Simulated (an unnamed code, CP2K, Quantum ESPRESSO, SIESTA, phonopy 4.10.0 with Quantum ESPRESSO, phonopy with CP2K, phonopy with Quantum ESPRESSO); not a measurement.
# ZrSeS (P3m1): modes at Γ in several programs

Is this structure of ZrSeS (P3m1) stable at the zone centre, and do the programs agree?

Main program and level: Quantum ESPRESSO 7.5; DFT LDA, scalar-relativistic, plane waves, JTH PAW pseudopotentials (first level).

## Step 1: The structure

The cell holds 3 atoms: 1 Zr, 1 S and 1 Se. Its edges and angles: a = 3.750 Å, b = 3.750 Å, c = 20.000 Å, α = 90.0°, β = 90.0°, γ = 120.0°. Vacuum lies along c.

## Step 2: A probe with smearing

A cheap run with smearing and empty bands tells whether the crystal has a gap, which sets the smearing width and the k meshes later on.

This step: DFT LDA, scalar-relativistic, plane waves, PAW; PAW set soft_1 (unnamed code).

File input.yaml:

```yaml
crystal:
  lattice:
    - [3.75, 0.0, 0.0]
    - [-1.875, 3.2476, 0.0]
    - [0.0, 0.0, 20.0]
  atoms:
    - { symbol: Zr, position: [0.0, 0.0, 0.5] }
    - { symbol: S, position: [0.333333, 0.666667, 0.575] }
    - { symbol: Se, position: [0.666667, 0.333333, 0.42] }
kpoints:
  mp_grid: { grid: [6, 6, 1] }
hamiltonian:
  xc: lda
  pseudopotentials: { kind: paw, paw: { folder: soft_1 }, xc_functional: pbe }
scf:
  occupations: { method: gaussian, width: 0.1 }
output:
  forces: true
  stress: true
  eigenvalues: true
```

Run with:

```console
> dft run input.yaml --threads 2 --pin off --max-ram 5120MiB --backend cpu --events-out ev --progress --plain --runs-dir out
```

Numbers of over 12 decimals in the logs are rounded to 6 here.

What it wrote:

```text
Warning: the atoms were moved onto the symmetric positions of the space group found under crystal.symmetry.tolerance 1.0e-5 (fractional; no operation is sought that the atoms, as they stand in a round, miss by more than twice it, and no atom is moved by as much as it), and the run uses the moved positions. Before a round's move an operation carried an atom to 3.75e-6 Å from where it should land, the largest such dist [...]
Engine: dft, aarch64-unknown-linux-gnu
Pseudopotentials: kind: paw
Pseudopotential: Zr, paw, valence charge 12, recommended cutoff 420 eV (normal), soft_1/Zr.paw
Pseudopotential: S, paw, valence charge 6, recommended cutoff 420 eV (normal), soft_1/S.paw
Pseudopotential: Se, paw, valence charge 16, recommended cutoff 420 eV (normal), soft_1/Se.paw
Functional definition: SPW92
  exchange = slater_x
  correlation = pw_c
Crystal: 3 atoms, lattice volume = 243.570 Å³
Basis set: ecut = 420 eV, 4747 PW (Γ)
[...]
E_core_change = 2.740958  (= ΣΔE_core)
  E_smearing   = -0.000000  (= −TS)
  E_closure    = -0.000000  (closes the sum)
  Σ components = -10334.349734   (vs F -10334.349734, Δ=0.00e0)
--- Forces (eV/Å), atoms counted from 1 ---
  atom   1  Zr    -0.00000000    -0.00000000     0.92752545
  atom   2  S      0.00000000    -0.00000000    -1.36859183
  atom   3  Se     0.00000000     0.00000000     0.43997653
  max |Σ_I F_I| component: 1.09e-3 eV/Å
--- Stress (GPa, compression-positive) ---
       -1.967134       0.000000       0.000000
        0.000000      -1.967134       0.000000
        0.000000       0.000000      -1.813948
  P = ⅓ Tr σ = -1.9161 GPa (-19.161 kbar)
--- Band table (eV; the first three rows and the last of 7) ---
  k-point 0: bands = [... 13 lower, -4.5687, -3.1386, -2.0883, -2.0883, -0.8334, -0.8334, -0.2035, 2.5154]
  k-point 1: bands = [... 13 lower, -4.4495, -3.6026, -2.7277, -2.6963, -0.8758, -0.1255, 0.2424, 1.7149]
  k-point 2: bands = [... 13 lower, -4.6244, -4.3902, -3.1240, -3.0794, -1.2890, 0.4985, 0.7588, 2.3743]
  k-point 6: bands = [... 13 lower, -5.3590, -4.0892, -4.0423, -3.9138, -0.0949, 0.4175, 0.5368, 2.4276]
[key lines of the parts left out:]
SCF converged after 9 iterations
Free energy (F): -10334.349734 eV
Fermi energy:    -1.779135 eV
```

Wall time 2.4 s (2 threads of Arm Neoverse V2, shared host); peak memory 0.37 GiB.

Numbers from this step:

```yaml
gap_on_the_k_mesh: 0.6245 eV
area_per_atom: 4.059 Å²
```

A gap of 0.62 eV opens on this mesh, so the crystal is taken as an insulator.

## Step 3: The level's own cell, Quantum ESPRESSO LDA

A level has its own equilibrium cell, which is sought here; levels that aren't relaxed below take the first one's cell. Plane waves with JTH PAW potentials: the basis doesn't move with the atoms and converges with the cutoff.

This step: DFT LDA, scalar-relativistic, plane waves, JTH PAW pseudopotentials (Quantum ESPRESSO 7.5).

File relax.py:

```python
import os
import numpy as np
from ase.io import read, write
from ase.calculators.espresso import Espresso, EspressoProfile
from ase.constraints import FixSymmetry
from ase.optimize import BFGS
from ase.filters import FrechetCellFilter

def calculator(label):
    return Espresso(profile=EspressoProfile(command='mpirun -n 2 pw.x -nk 2', pseudo_dir=os.path.abspath('pseudo')), directory=label,
                    pseudopotentials={'Zr': 'Zr.upf', 'S': 'S.upf', 'Se': 'Se.upf'}, kpts=(9, 9, 1),
                    input_data=dict(ecutwfc=54.0, ecutrho=270.0, occupations='smearing', smearing='gaussian', degauss=0.002, conv_thr=1e-10,
                                    mixing_beta=0.7, electron_maxstep=200, tprnfor=True, tstress=True))

atoms = read('POSCAR')
atoms.set_constraint(FixSymmetry(atoms, symprec=1e-3))
atoms.calc = calculator('relax')
opt = BFGS(FrechetCellFilter(atoms, mask=[1, 1, 0, 0, 0, 1]), trajectory='relax.traj')
if not opt.run(fmax=0.002, steps=80):
    raise RuntimeError('relaxation not converged')
print('cell', atoms.cell.cellpar().round(4), 'volume per atom', round(atoms.get_volume() / len(atoms), 4))
```

File POSCAR:

```
Zr S  Se
 1.0000000000000000
     3.7500000000000000    0.0000000000000000    0.0000000000000000
    -1.8750000000000000    3.2475999999999998    0.0000000000000000
     0.0000000000000000    0.0000000000000000   20.0000000000000000
 Zr  S   Se 
   1   1   1
Direct
  0.0000000000000000  0.0000000000000000  0.5000000000000000
  0.3333330000000000  0.6666670000000000  0.5750000000000001
  0.6666670000000000  0.3333330000000000  0.4200000000000000
```

Run with:

```console
> python relax.py
```

What it wrote:

```text
[banners, grids, parts of the stress and lines that vanish by symmetry left out]
[clock times left out]
Step          Energy          fmax
BFGS:    0    -7432.707313        1.366631
BFGS:    1    -7432.772025        1.056565
BFGS:    2    -7432.863989        0.305145
BFGS:    3    -7432.866983        0.096035
[...]
BFGS:    8    -7432.868265        0.003816
BFGS:    9    -7432.868266        0.000144
cell [  3.6562   3.6562  20.      90.      90.     120.    ] volume per atom 77.178
```

The steps of the relaxation:

```tsv
step	energy less that of the first step (eV)	largest force (eV/Å)	volume (Å³)
1	0.0000	1.3666	243.57
2	-0.0647	1.0566	241.18
3	-0.1567	0.3051	232.33
4	-0.1597	0.0960	233.37
5	-0.1601	0.0637	233.13
6	-0.1606	0.0483	232.41
7	-0.1607	0.0480	232.30
8	-0.1609	0.0164	231.56
9	-0.1610	0.0038	231.52
10	-0.1610	0.0001	231.53
```

```tsv
cell as run	before	after	change
a (Å)	3.750	3.656	-2.5 %
b (Å)	3.750	3.656	-2.5 %
```

The atoms that moved most (Å, along periodic axes as changes of fractional coordinates times the final cell, across vacuum about the mean position):

```tsv
atom	dx	dy	dz	length
S2	0.000	0.000	-0.071	0.071
Zr1	0.000	0.000	0.047	0.047
Se3	0.000	0.000	0.024	0.024
```

Final coordinates:

```xyz
3
Lattice="3.6562 0.0000 0.0000 -1.8281 3.1663 0.0000 0.0000 0.0000 20.0000" Properties=species:S:1:pos:R:3
Zr    0.0000    0.0000   10.0468
S     0.0000    2.1109   11.4293
Se    1.8281    1.0554    8.4239
```

Worked out from the results:

| Property | Result |
| --- | --- |
| area per atom | 3.859 Å² |

The cutoff is raised for this step, since the stress converges more slowly than the forces and a low one would shrink the cell.

## Step 4: Displaced cells, Quantum ESPRESSO LDA (own cell)

At the zone centre all cells move alike, so single atoms of the unit cell are moved, by 0.02 Å along the few directions that symmetry leaves unlike. In this tall cell the chosen directions point almost along c, so the in-plane shifts are only some thousandths of an Å and the in-plane and shear modes carry more noise.

File forces.py:

```python
import os
import numpy as np
from ase.io import read, write
from ase.calculators.espresso import Espresso, EspressoProfile
from glob import glob

def calculator(label):
    return Espresso(profile=EspressoProfile(command='mpirun -n 2 pw.x -nk 2', pseudo_dir=os.path.abspath('pseudo')), directory=label,
                    pseudopotentials={'Zr': 'Zr.upf', 'S': 'S.upf', 'Se': 'Se.upf'}, kpts=(9, 9, 1),
                    input_data=dict(ecutwfc=40.0, ecutrho=200.0, occupations='smearing', smearing='gaussian', degauss=0.002, conv_thr=1e-10,
                                    mixing_beta=0.7, electron_maxstep=200, tprnfor=True, tstress=False))

forces = []
for name in sorted(glob('POSCAR-*')):
    atoms = read(name, format='vasp')
    atoms.calc = calculator(name.replace('POSCAR', 'disp'))
    forces.append(atoms.get_forces())
    print(name, 'energy', round(atoms.get_potential_energy(), 6), 'eV  largest force', round(float(abs(forces[-1]).max()), 5), 'eV/A', flush=True)
np.save('forces.npy', np.array(forces))
```

File POSCAR:

```
Zr S  Se
 1.0000000000000000
     3.6561750900210144    0.0000000000000000    0.0000000000000000
    -1.8280875200105071    3.1663405230758115    0.0000000000000000
     0.0000000000000000    0.0000000000000000   20.0000000000000000
 Zr  S   Se 
   1   1   1
Direct
  0.0000000000000000  0.0000000000000000  0.5023406000000000
  0.3333333333333333  0.6666666666666666  0.5714659000000000
  0.6666666666666666  0.3333333333333333  0.4211936000000000
```

File displace.py:

```python
import phonopy
from phonopy.interface.calculator import read_crystal_structure, write_supercells_with_displacements

cell, info = read_crystal_structure('POSCAR', interface_mode='vasp')
ph = phonopy.Phonopy(cell, supercell_matrix=[1, 1, 1], primitive_matrix='P')
ph.generate_displacements(distance=0.02)
write_supercells_with_displacements('vasp', ph.supercell, ph.supercells_with_displacements)
ph.save('phonopy_disp.yaml')
print(len(ph.supercells_with_displacements), 'displaced supercells of', len(ph.supercell), 'atoms')
```

Run with:

```console
> python displace.py
> python forces.py
```

What it wrote:

```text
POSCAR-001 energy -7432.854304 eV  largest force 0.30481 eV/A
POSCAR-002 energy -7432.854336 eV  largest force 0.304 eV/A
POSCAR-003 energy -7432.855505 eV  largest force 0.1821 eV/A
POSCAR-004 energy -7432.855496 eV  largest force 0.18431 eV/A
POSCAR-005 energy -7432.855449 eV  largest force 0.19034 eV/A
POSCAR-006 energy -7432.855461 eV  largest force 0.18823 eV/A
```

The largest force components lie between 0.18 and 0.30 eV/Å. The forces are taken at 40 Ry, well under the cutoff of the relaxation, so they carry a larger basis error.

## Step 5: Force constants by phonopy, Quantum ESPRESSO LDA (own cell)

Forces over shifts give the constants, symmetry fills in the rest, and the drift of the forces is removed so that the acoustic modes vanish at Γ.

File phonons.py:

```python
import numpy as np
import phonopy

ph = phonopy.load('phonopy_disp.yaml', produce_fc=False, is_nac=False)
f = np.load('forces.npy')
ph.forces = f - f.mean(axis=1, keepdims=True)
ph.produce_force_constants()
ph.symmetrize_force_constants()
ph.run_qpoints([[0, 0, 0]])
print('THz', np.round(ph.qpoints.frequencies[0], 3))
ph.set_irreps([0, 0, 0], degeneracy_tolerance=0.05)
ph.show_irreps()
```

Run with:

```console
> python phonons.py
```

What it wrote:

```text
THz [-0.    -0.    -0.     3.57   3.57   6.874  6.874  6.943  9.696]

-------------------------------
  Irreducible representations
-------------------------------
q-point: [0. 0. 0.]
Point group: 3m
Point group at q-point: 3m

Original rotation matrices:

     1         2         3         4         5         6
 --------  --------  --------  --------  --------  --------
  1  0  0   0 -1  0  -1  1  0   0 -1  0  -1  1  0   1  0  0
  0  1  0   1 -1  0  -1  0  0  -1  0  0   0  1  0   1 -1  0
  0  0  1   0  0  1   0  0  1   0  0  1   0  0  1   0  0  1

Transformation matrix:

 1.000 -0.000  0.000
 0.000  1.000  0.000
 0.000  0.000  1.000

Rotation matrices after transformation matrix:

     E        C3        C3        sgv       sgv       sgv
 --------  --------  --------  --------  --------  --------
  1  0  0   0 -1  0  -1  1  0   0 -1  0  -1  1  0   1  0  0
  0  1  0   1 -1  0  -1  0  0  -1  0  0   0  1  0   1 -1  0
  0  0  1   0  0  1   0  0  1   0  0  1   0  0  1   0  0  1

Character table:

  1 (  -0.000): Not found. Try adjusting tolerance value in IRREPS.
    ( 3,   0.0) ( 0,   0.0) ( 0,   0.0) ( 1,   0.0) ( 1,   0.0) ( 1,   0.0)

  4 (   3.570): E
    ( 2,   0.0) ( 1, 180.0) ( 1, 180.0) ( 0,   0.0) ( 0,   0.0) ( 0,   0.0)

  6 (   6.874): E
    ( 2,   0.0) ( 1, 180.0) ( 1, 180.0) ( 0,   0.0) ( 0,   0.0) ( 0,   0.0)

  8 (   6.943): A1
    ( 1,   0.0) ( 1,   0.0) ( 1,   0.0) ( 1,   0.0) ( 1,   0.0) ( 1,   0.0)

  9 (   9.696): A1
    ( 1,   0.0) ( 1,   0.0) ( 1,   0.0) ( 1,   0.0) ( 1,   0.0) ( 1,   0.0)
```

Worked out from the results:

- highest optical zone-centre mode (no LO-TO term): 323.4 cm⁻¹
- lowest optical zone-centre mode: 119.1 cm⁻¹

No LO-TO term; unit eigenvectors of the mass-weighted matrix. Modes at Γ, with each element's share of the kinetic energy:

```tsv
mode	frequency (cm⁻¹)	Zr %	S %	Se %
1	0.0	45	16	39
2	0.0	45	16	39
3	0.0	45	16	39
4	119.1	48	0	52
5	119.1	48	0	52
6	229.3	7	84	9
7	229.3	7	84	9
8	231.6	22	18	60
9	323.4	33	66	1
```

Displacements in mode 4 (119.1 cm⁻¹), the largest set to 1:
```
Zr1 -0.90  0.00  0.00
S2   0.09  0.00  0.00
Se3  1.00  0.00  0.00
```

Displacements in mode 6 (229.3 cm⁻¹), the largest set to 1:
```
Zr1 -0.03 -0.17  0.00
S2   0.15  1.00  0.00
Se3 -0.03 -0.21  0.00
```

The lowest optical mode at Γ lies at 119 cm⁻¹.

## Step 6: Relaxing the cell, SIESTA LDA DZP

A level has its own equilibrium cell, which is sought here; levels that aren't relaxed below take the first one's cell. Strictly confined atomic orbitals (DZP) keep the basis small; forces then carry an error of the basis and a ripple from the real-space grid.

This step: DFT LDA, numerical atomic orbitals (DZP), PseudoDojo norm-conserving pseudopotentials converted to PSML (SIESTA 5.4.2).

File relax.py:

```python
import os
import numpy as np
from ase.io import read, write
from ase.units import Rydberg
from ase.calculators.siesta import Siesta
from ase.calculators.siesta.parameters import Species
from ase.constraints import FixSymmetry
from ase.optimize import BFGS
from ase.filters import FrechetCellFilter

def calculator(label):
    return Siesta(label='siesta', directory=label, command='mpirun -n 2 siesta < PREFIX.fdf > PREFIX.out', xc='PW92', basis_set='DZP',
                  energy_shift=0.002 * Rydberg, mesh_cutoff=800 * Rydberg, spin='non-polarized', pseudo_path=os.path.abspath('pseudo'), symlink_pseudos=True,
                  species=[Species(symbol=e, basis_set='DZP', pseudopotential=e + '.psml') for e in ['Zr', 'S', 'Se']],
                  fdf_arguments={'kgrid.MonkhorstPack': ['9 0 0 0.0', '0 9 0 0.0', '0 0 1 0.0'], 'SCF.DM.Tolerance': 1e-6, 'MaxSCFIterations': 200, 'SCF.MustConverge': True,
                                 'ElectronicTemperature': '0.01 eV', 'SCF.Mixer.Weight': 0.2, 'SCF.Mixer.History': 8, 'Diag.ParallelOverK': True,
                                 'Grid.CellSampling': ['0.5 0.5 0.0', '0.5 0.0 0.5', '0.0 0.5 0.5']})

atoms = read('POSCAR')
atoms.set_constraint(FixSymmetry(atoms, symprec=1e-3))
atoms.calc = calculator('relax')
opt = BFGS(FrechetCellFilter(atoms, mask=[1, 1, 0, 0, 0, 1]), trajectory='relax.traj')
if not opt.run(fmax=0.002, steps=80):
    raise RuntimeError('relaxation not converged')
print('cell', atoms.cell.cellpar().round(4), 'volume per atom', round(atoms.get_volume() / len(atoms), 4))
```

POSCAR is that of step 4.

Run with:

```console
> python relax.py
```

What it wrote:

```text

```

The run was cut off at its time limit.

The time allotted to this level ran out, so this level gives no phonons.

## Step 7: Atoms to rest in the given cell, CP2K LDA DZVP-MOLOPT-SR-GTH

The cell is kept, and the atoms are brought to rest at this level, so that the force constants belong to its own geometry. Gaussian orbitals (DZVP-MOLOPT-SR-GTH) carry the states and a plane-wave grid the density; both limit the forces.

This step: DFT LDA, Gaussian and plane waves, DZVP-MOLOPT-SR-GTH basis, GTH pseudopotentials (CP2K 2026.2).

File relax.py:

```python
import os
import numpy as np
from ase.io import read, write
from ase.units import Rydberg
from ase.calculators.cp2k import CP2K
from ase.constraints import FixSymmetry
from ase.optimize import BFGS

INP = '''&FORCE_EVAL
 &DFT
  &XC
   &XC_FUNCTIONAL PADE
   &END
  &END
  &MGRID
   REL_CUTOFF 60
  &END
  &QS
   EPS_DEFAULT 1E-12
  &END
  &KPOINTS
   SCHEME MONKHORST-PACK 9 9 1
   GAMMA_CENTERED T
  &END
  &SCF
   EPS_SCF 2E-8
   SCF_GUESS ATOMIC
   ADDED_MOS 8
   &DIAGONALIZATION
   &END
   &MIXING
    METHOD BROYDEN_MIXING
    ALPHA 0.2
    NBUFFER 10
   &END
   &SMEAR
    METHOD FERMI_DIRAC
    ELECTRONIC_TEMPERATURE 300
   &END
  &END
 &END
&END'''

def calculator(label):
    return CP2K(command='mpirun -n 2 cp2k.psmp -s', label=label, xc=None, basis_set='DZVP-MOLOPT-SR-GTH', basis_set_file='BASIS_MOLOPT',
                potential_file='GTH_POTENTIALS', pseudo_potential='GTH-PADE', cutoff=800 * Rydberg, max_scf=200,
                stress_tensor=False, print_level='MEDIUM', inp=INP)

atoms = read('POSCAR')
atoms.set_constraint(FixSymmetry(atoms, symprec=1e-3))
atoms.calc = calculator('relax')
opt = BFGS(atoms, trajectory='relax.traj')
if not opt.run(fmax=0.002, steps=80):
    raise RuntimeError('relaxation not converged')
print('cell', atoms.cell.cellpar().round(4), 'volume per atom', round(atoms.get_volume() / len(atoms), 4))
```

POSCAR is that of step 6.

Run with:

```console
> python relax.py
```

What it wrote:

```text
[clock times left out]
Step          Energy          fmax
BFGS:    0    -1824.921310        0.031855
BFGS:    1    -1824.921328        0.021103
BFGS:    2    -1824.921342        0.000629
cell [  3.6562   3.6562  20.      90.      90.     120.    ] volume per atom 77.178
```

No atom moved by 0.005 Å in the relaxation.

The free energy falls by 0.0 meV an atom, and the optimiser's largest gradient ends at 6.3e-4 eV/Å.

(Continued in part 2 of 2.)

[Host names and launcher messages were left out of these logs when they were recorded.]

[Logs are printed without paths, hosts, clocks, repeated set-up lines and the standing remarks that a program may print on its own settings, such as how far it seeks lower states.]

[Hosts, paths, dates, database ids (printed as entryN), source tags and the programs' standing remarks are cut or masked in the printed files.]
